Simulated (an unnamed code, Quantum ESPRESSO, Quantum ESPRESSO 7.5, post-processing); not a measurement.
# Ballistic transmission: Na chain with one B atom in line

Wanted: the transmission near the Fermi level and the conductance of this junction: Na chain with one B atom in line.

Program: Quantum ESPRESSO 7.5. Level of theory: plane-wave DFT, PBE, GBRV ultrasoft pseudopotentials (cross-check by the unnamed code with PAW datasets). Results are calculated unless marked as measured.

Most raw output is cut from this account.

## (1) The structure

The cell holds 13 atoms: 12 Na and 1 B. Cell: a = 7.500 Å, b = 7.500 Å, c = 40.950 Å, α = 90.0°, β = 90.0°, γ = 90.0°. Regions: left lead, 6 atoms (6 Na); channel, 1 atom (1 B); right lead, 6 atoms (6 Na). Vacuum lies along a and b. The structure is stacked along c, and the current runs across the ab planes.

## (2) Self-consistent run

One periodic cell holds a stretch of lead, the junction and more lead; the atoms stay as built.

The input, scf.in:

```
&control
  prefix = 'scf'
  outdir = './out'
  pseudo_dir = './pseudo'
  calculation = 'scf'
  tprnfor = .true.
/
&system
  ibrav = 0
  nat = 13
  ntyp = 2
  ecutwfc = 34
  ecutrho = 170
  occupations = 'smearing'
  smearing = 'mv'
  degauss = 0.01
/
&electrons
  conv_thr = 1e-07
  mixing_beta = 0.25
  electron_maxstep = 120
  mixing_mode = 'local-TF'
/
ATOMIC_SPECIES
  Na  22.9898  na_pbe_v1.5.uspp.F.UPF
  B   10.8100  b_pbe_v1.4.uspp.F.UPF
CELL_PARAMETERS angstrom
  7.50000000000000 0.00000000000000 0.00000000000000
  0.00000000000000 7.50000000000000 0.00000000000000
  0.00000000000000 0.00000000000000 40.95020000000000
ATOMIC_POSITIONS crystal
  Na  0.500000000000 0.500000000000 0.000000000000
  Na  0.500000000000 0.500000000000 0.080585687005
  Na  0.500000000000 0.500000000000 0.161171374010
  Na  0.500000000000 0.500000000000 0.241757061016
  Na  0.500000000000 0.500000000000 0.322342748021
  Na  0.500000000000 0.500000000000 0.402928435026
  B   0.500000000000 0.500000000000 0.459707156497
  Na  0.500000000000 0.500000000000 0.516485877969
  Na  0.500000000000 0.500000000000 0.597071564974
  Na  0.500000000000 0.500000000000 0.677657251979
  Na  0.500000000000 0.500000000000 0.758242938984
  Na  0.500000000000 0.500000000000 0.838828625990
  Na  0.500000000000 0.500000000000 0.919414312995
K_POINTS automatic
  1 1 3 0 0 0
```

Launch:

```sh
$ OMP_NUM_THREADS=1 mpirun -n 4 pw.x -nk 1 -in scf.in > scf.out
```

This step gave:

* free energy: -15642.6517 eV
* Fermi energy: -2.186 eV

The run needed 15 iterations to bring the estimated error under 1e-07 Ry; the largest force on any atom, held or free, is 1.06 eV/Å.

## (3) The open system

prefixt takes both regions from one run: the lead from 0 to bdl, the scattering region from bdl to bds (units of alat). ikind = 1 puts the same lead on both sides. The program's T_tot counts both spins in a run without spin; the tables below give T per spin.

The input, cond.in:

```
&inputcond
  outdir = './out'
  prefixt = 'scf'
  tran_file = 'cond.dat'
  bdl = 0.8800000000
  bds = 5.4600266667
  ikind = 1
  ewind = 4.0
  epsproj = 1e-05
  nz1 = 7
  energy0 = 2.0
  denergy = -0.1
/
1
  0.00000000 0.00000000 1.00000000
41
```

Launch:

```sh
$ OMP_NUM_THREADS=1 mpirun -n 4 pwcond.x -in cond.in > cond.out
```

The run finished, but its numbers are not taken as the system's. The fault: a transmission that the second code doesn't bear out within a factor of two.

## (4) The open system

cond.w.in, as its differences from the input of step 3:

```diff
@@ -3,3 +3,3 @@
   prefixt = 'scf'
-  tran_file = 'cond.dat'
+  tran_file = 'cond.w.dat'
   bdl = 0.8800000000
@@ -8,3 +8,3 @@
   ewind = 4.0
-  epsproj = 1e-05
+  epsproj = 0.01
   nz1 = 7
```

Launch:

```sh
$ OMP_NUM_THREADS=1 mpirun -n 4 pwcond.x -in cond.w.in > cond.w.out
```

The run finished, but its numbers are not taken as the system's. The fault: a transmission that the second code doesn't bear out within a factor of two.

## (5) The same in the unnamed code

As a check, the same structure is run in the unnamed code.

Level of this step: plane-wave DFT, PBE, unnamed-code PAW (unnamed code).

The input, input.yaml:

```yaml
crystal:
  lattice:
    - [7.5, 0.0, 0.0]
    - [0.0, 7.5, 0.0]
    - [0.0, 0.0, 40.9502]
  atoms:
    - { symbol: Na, position: [0.5, 0.5, 0.0] }
    - { symbol: Na, position: [0.5, 0.5, 0.080585687] }
    - { symbol: Na, position: [0.5, 0.5, 0.161171374] }
    - { symbol: Na, position: [0.5, 0.5, 0.241757061] }
    - { symbol: Na, position: [0.5, 0.5, 0.322342748] }
    - { symbol: Na, position: [0.5, 0.5, 0.402928435] }
    - { symbol: B, position: [0.5, 0.5, 0.4597071565] }
    - { symbol: Na, position: [0.5, 0.5, 0.516485878] }
    - { symbol: Na, position: [0.5, 0.5, 0.597071565] }
    - { symbol: Na, position: [0.5, 0.5, 0.677657252] }
    - { symbol: Na, position: [0.5, 0.5, 0.758242939] }
    - { symbol: Na, position: [0.5, 0.5, 0.838828626] }
    - { symbol: Na, position: [0.5, 0.5, 0.919414313] }
kpoints:
  mp_grid: { grid: [1, 1, 4] }
hamiltonian:
  xc: pbe
scf:
  occupations: { method: fermi_dirac, width: 0.1 }
  convergence: { dr2_threshold: 1.0e-08 }
output:
  transmission:
    leads: [[0, 1]]
    e_range: [-2.0, 2.0]
    de: 0.05
    kmesh: [1, 1]
    reduced_basis: true
  write_potential: true
  write_density: true
  volumetric_format: npy
```

Launch:

```sh
$ dft run input.yaml --threads 4 --pin off --max-ram 8192MiB --backend cpu --events-out ev --progress --plain --runs-dir out
```

The job ended after 27 s (4 threads; peak memory 2.6 GiB; 96 s of CPU time).

This step gave:

- free energy: -17982.0212 eV
- energy at zero smearing: -17981.8106 eV
- smearing term TS: 0.4211 eV
- Fermi energy: -2.165 eV
- symmetry operations: 16
- transmission at the Fermi level, one spin: 0.7097
- lead channels at the Fermi level, one spin: 1
- step of the lead's Hamiltonian over a period: 8.9 meV

Per spin. Table of transmission by energy, zero at the Fermi level:

energy (eV), transmission and a bar:
```
   -2.000      0.000 
   -1.800      0.000 
   -1.600      0.000 
   -1.400      0.000 
   -1.200      0.000 
   -1.000      0.000 
   -0.850      0.988 ##############################
   -0.800      0.976 ##############################
   -0.600      0.917 ############################
   -0.400      0.849 ##########################
   -0.200      0.799 ########################
    0.000      0.710 ######################
    0.200      0.587 ##################
    0.400      0.501 ###############
    0.600      0.455 ##############
    0.800      0.427 #############
    1.000      0.404 ############
    1.200      0.384 ############
    1.400      0.364 ###########
    1.600      0.336 ##########
    1.800      0.289 #########
    2.000      0.198 ######
```

Per spin. Table of open channels by energy, zero at the Fermi level:

```csv
energy (eV),open channels
-1.000,0
-0.800,1
-0.600,1
-0.400,1
-0.200,1
0.000,1
0.200,1
0.400,1
0.600,1
0.800,1
1.000,1
1.200,1
1.400,1
1.600,1
1.800,1
2.000,1
```

## (6) All levels side by side

All levels:

```csv
step,T at the Fermi level (per spin),conductance (G0),r.m.s. T(E) from the first,CPU time of the step (s),peak memory (GiB)
unnamed code,0.7097,-,0,96.24,2.615
pwcond,0,0,0.1301,-,-
"pwcond, changed setting",0,0,0.1303,-,-
```

Per spin. Table of transmission by energy, zero at the Fermi level:

```csv
energy (eV),unnamed code,pwcond,"pwcond, changed setting"
-2.00,0,0,0
-1.80,0,0,0
-1.60,0,0,0
-1.40,0,0,0
-1.20,0,0,0
-1.00,0,0,0
-0.90,0,0,0
-0.80,0.976,0.708,0.706
-0.70,0.947,0.782,0.780
-0.50,0.882,0.769,0.768
-0.30,0.824,0.727,0.726
-0.10,0.762,0.701,0.700
0.00,0.710,0,0
0.10,0.648,0.526,0.525
0.30,0.538,0.493,0.493
0.50,0.474,0.441,0.441
0.70,0.440,0.411,0.411
0.90,0.415,0.393,0.393
1.00,0.404,0.386,0.385
1.20,0.384,0.371,0.370
1.40,0.364,0.355,0.355
1.60,0.336,0.333,0.333
1.80,0.289,0.292,0.292
2.00,0.198,0.208,0.209
```

## (7) Outcome

```json
{
  "conductance by pwcond, in doubt": "0 G₀",
  "conductance by the unnamed code": "0.710 G₀"
}
```

pwcond (PBE, GBRV ultrasoft) gives 0 G₀ and the unnamed code (PAW) 0.710 G₀ a cell at the Fermi level; the pwcond value is in doubt, since its lead, cut out of the junction cell, has no channel at the Fermi level while the second code's lead has. No independent third code was run. The geometry is as built, not relaxed, and the leads are short.

[Logs are printed without paths, hosts, clocks, repeated set-up lines and the standing remarks that a program may print on its own settings, such as how far it seeks lower states.]

[Hosts, paths, dates, database ids (printed as entryN), source tags and the programs' standing remarks are cut or masked in the printed files.]

[Maps of the electrostatic potential energy from the unnamed code leave out the sawtooth potential of an applied field or a dipole correction, so their vacuum need not be flat; planar profiles and work functions include it.]
